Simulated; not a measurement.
# Quasiparticle gap of WSi2N4/WSi2N4 (MoSi2N4 type bilayer), part 3 of 3

Wanted: the fundamental gap of WSi2N4/WSi2N4 (MoSi2N4 type bilayer) with a many-body correction, and what it costs.

PBEsol, then G0W0 on it, plane waves, PAW. Known limits of the many-body steps: not at the basis limit; coarse mesh for a sheet; no spin-orbit coupling.

So far. Step 3 (Bands along the symmetry lines): The gap is indirect, with the least direct gap 0.38 eV higher. Step 4 (The quasiparticle correction): The gap on the mesh goes from 1.83 eV to 2.65 eV, a correction of +0.82 eV. Between the two edge states, bare exchange in place of the xc potential would open the gap by 5.24 eV, and correlation takes back 4.42 eV.

### Step 5. Spin-orbit coupling

The many-body steps leave out spin-orbit coupling, so its effect is taken from a two-component run, with twice the bands.

This step: DFT, PBEsol with spin-orbit coupling, plane waves, PAW; PAW set soft_1.

input.yaml

```yaml
crystal:
  lattice:
    - [2.8834230409, 0.0, 0.0]
    - [-1.4417115205, 2.4971176033, 0.0]
    - [0.0, 0.0, 56.6]
  atoms:
    - { symbol: W, position: [0.0, 0.0, 0.4140451112] }
    - { symbol: "N", position: [0.3333333333, 0.6666666667, 0.435976302] }
    - { symbol: "N", position: [0.3333333333, 0.6666666667, 0.3920936218] }
    - { symbol: Si, position: [0.3333333333, 0.6666666667, 0.4666023862] }
    - { symbol: Si, position: [0.3333333333, 0.6666666667, 0.3614386527] }
    - { symbol: "N", position: [0.6666666667, 0.3333333333, 0.4754239278] }
    - { symbol: "N", position: [0.6666666667, 0.3333333333, 0.3524704008] }
    - { symbol: W, position: [0.6666666667, 0.3333333333, 0.5859537125] }
    - { symbol: "N", position: [0.0, 0.0, 0.6079062639] }
    - { symbol: "N", position: [0.0, 0.0, 0.5640249847] }
    - { symbol: Si, position: [0.0, 0.0, 0.6385613066] }
    - { symbol: Si, position: [0.0, 0.0, 0.5334027474] }
    - { symbol: "N", position: [0.3333333333, 0.6666666667, 0.6475295992] }
    - { symbol: "N", position: [0.3333333333, 0.6666666667, 0.5245443974] }
  periodic: [true, true, false]
kpoints:
  mp_grid: { grid: [9, 9, 1] }
  band_path:
    path: [[0.0, 0.0, 0.0], [0.5, 0.0, 0.0], [0.3333333333, 0.3333333333, 0.0]]
    npoints: 1
hamiltonian:
  xc: pbesol
  pseudopotentials: { kind: paw_fr, paw: { folder: soft_1 }, xc_functional: pbe }
scf:
  occupations: { method: fixed }
  n_extra_bands: 16
magnetization:
  noncollinear: true
  spin_orbit: true
output:
  eigenvalues: true
  forces: true
  stress: true
  write_density: true
  write_potential: true
  elf: true
  volumetric_format: npy
```

Command:

```console
dft run input.yaml --threads 3 --pin off --max-ram 92160MiB --backend cuda --events-out ev --progress --plain --runs-dir out --devices 1 --max-vram 13GiB
```

Numbers of over 12 decimals in the logs are rounded to 6 here.

Log:

```text
[...]
GPUs: using 1 of 1 available (devices: 1).
[...]
non-collinear run that drives no moment, with spin-orbit: no starting moment large enough to seed its density (crystal.atoms[].spin), no starting occupations that ask for one, no magnetisation constraint and no magnetic field, so the semilocal B_xc is pinned to zero
[...]
GPU FFT provider: cuFFT
GPU libraries: cuBLAS 13.8.2, cuFFT 12.4.0, cuSOLVER 12.3.4
Crystal: 14 atoms, lattice volume = 407.534 Å³
Basis set: ecut = 420 eV, 7965 PW (Γ), exchange–correlation on 40×40×768 points (8 copies of the dense FFT grid, shifted against one another)
Bands: 100, of which v1, the nominal top of the filled ones, is band 84 counted from 1 (83 counted from 0)
Symmetry: 6 space group operations + 6 with time reversal
[...]
k-points: 12 of 81 (time reversal used)
Projection manifold: j_resolved (fully-relativistic pseudo-atomic orbitals)
[...]
GPU buffer pool allocated for 153600 grid points (all kernels)
[...]
SCF iter   1: F=—  HF=-26106.419714 eV  |F-HF|=—  |Δ(HF+E_count)|=         —  Δρ=1.04e-1  dr2=4.76e1  dr2_m=0.00e0 (ungated)  ethr=3.10e-3  |M|=0.00e0 ∫|m|=0.00e0 μB  |m|>n=0.0e0 m-floor=0.0e0 τ_xc=0.0e0  β_m=0.30  ⟨swp⟩=8.6  Hψ=9097  notcnv=0  defer=144
[...]
spin=Noncollinear: Resta preconditioning applied to the charge; magnetization (m_x, m_y, m_z) channels mix plain (no charge-response kernel on spin).
[...]
Internal energy: -26092.383370 eV  (E = F + TS)
E sigma→0 (E₀):  -26092.383370 eV
Fermi energy:    -5.037122 eV
[...]
--- Forces (eV/Å), atoms counted from 1 ---
  atom   1  W     -0.00000000     0.00000000    -0.03612217
  atom   2  N      0.00000000    -0.00000000     0.00424382
  atom   3  N      0.00000000    -0.00000000    -0.01912805
  atom   4  Si     0.00000000    -0.00000000    -0.00550904
  atom   5  Si     0.00000000    -0.00000000    -0.08374646
  atom   6  N     -0.00000000     0.00000000     0.00445303
  atom   7  N     -0.00000000     0.00000000    -0.03838907
  atom   8  W     -0.00000000     0.00000000     0.03611009
  atom   9  N      0.00000000    -0.00000000     0.01931196
  atom  10  N      0.00000000    -0.00000000    -0.00401896
  atom  11  Si     0.00000000    -0.00000000     0.08355470
  atom  12  Si     0.00000000    -0.00000000     0.00509376
  atom  13  N     -0.00000000     0.00000000     0.03840054
  atom  14  N     -0.00000000     0.00000000    -0.00421806
  max |Σ_I F_I| component: 3.61e-5 eV/Å
--- 2D stress c σ (N/m, compression-positive) ---
        7.192324       0.000000       0.000000
        0.000000       7.192324       0.000000
        0.000000       0.000000       0.000000
  P = ½ c Tr σ = 7.1923 N/m
--- Band table (eV; the first three rows and the last of 12) ---
  k-point 0: bands = [... 80 lower, -5.2781, -5.2781, -5.0371, -5.0371, -2.5110, -2.5110, -2.2930, -2.2930, ... 12 higher]
  k-point 1: bands = [... 80 lower, -5.5741, -5.5728, -5.3526, -5.3513, -2.6248, -2.6173, -2.4003, -2.3960, ... 12 higher]
  k-point 2: bands = [... 80 lower, -6.3903, -6.3876, -6.1718, -6.1698, -2.4758, -2.4672, -2.2526, -2.2480, ... 12 higher]
  k-point 11: bands = [... 80 lower, -5.8338, -5.6145, -5.4352, -5.2158, -3.2168, -3.2089, -2.9978, -2.9899, ... 12 higher]
  ° read free of the cell's end (the report's vacuum.weakly_bound_levels)
[key lines of the parts left out:]
SCF converged after 12 iterations
Magnetization: |M| = 0.0000 μB,  M = (+0.0000, +0.0000, +0.0000) μB
Free energy (F): -26092.383370 eV
```

It took 11 s on 1 × NVIDIA H100 80GB HBM3 (shared by 6 runs) with 3 threads of AMD EPYC 7R13 (Zen 3), shared host; peak memory 1.4 GiB; 22 s of CPU time.

Numbers from this step:

| Quantity | Value |
| --- | --- |
| gap | 1.820 eV |
| valence top at | Γ |
| conduction bottom at | K |
| least direct gap | 1.999 eV |
| cell height | 56.6 Å |
| thickness between outer atoms | 16.70 Å |
| ionisation potential (top face) | 4.927 eV |
| electron affinity (top face) | 3.107 eV |

The gap stands −0.01 eV against PBEsol.

With spin-orbit coupling the PBEsol gap goes from 1.834 eV to 1.820 eV, a change of −0.014 eV, read at the same corners and edge points and on the mesh. Added to the G0W0 gap, 2.653 eV, it gives 2.639 eV.

### Step 6. What came out

* PBEsol gap: 1.83 eV, indirect
* G0W0 gap on the mesh: 2.65 eV, from k = Γ to k = (0.333, 0.333, 0.000)
* with the spin-orbit change: 2.64 eV
* GW settings: 9×9×1 mesh, 601 empty bands, screening to 75 eV, PAW set soft_1 files
* known limits: not at the basis limit; coarse mesh for a sheet

G0W0 changes the gap by +0.82 eV, from 1.83 eV to 2.65 eV on the mesh: the valence edge shifts by +0.04 eV and the conduction edge by +0.86 eV on the run's own scale; in a sheet such absolute shifts are far from their band limit. Z is 0.78 and 0.78 at the edges, as usual for well-defined quasiparticles. The GW step took 3.8 min, about 18 times the 13 s of the PBEsol step. The run is at finite bands, cutoff and mesh; with a second rung (284 bands and 41 eV gave 2.69 eV, 643 bands and 75 eV 2.65 eV), a line in one over the bands estimates the limit at 2.62 eV on this mesh. The mesh in the plane is coarse for a sheet; gap and any exciton binding can still move on denser ones.

[Paths, hosts, dates, memory and timing lines, banners, echoed tables and standing remarks are left out of the program output.]

[Logs are printed without paths, hosts, clocks, repeated set-up lines and the standing remarks that a program may print on its own settings, such as how far it seeks lower states.]

[Runs of the session that timed out or met a known fault of the program may be left out.]

[Cells called generated may have been cut or substituted from an entry of the Crystallography Open Database or the Materials Project.]

[Hosts, paths, dates, database ids (printed as entryN), source tags and the programs' standing remarks are cut or masked in the printed files.]
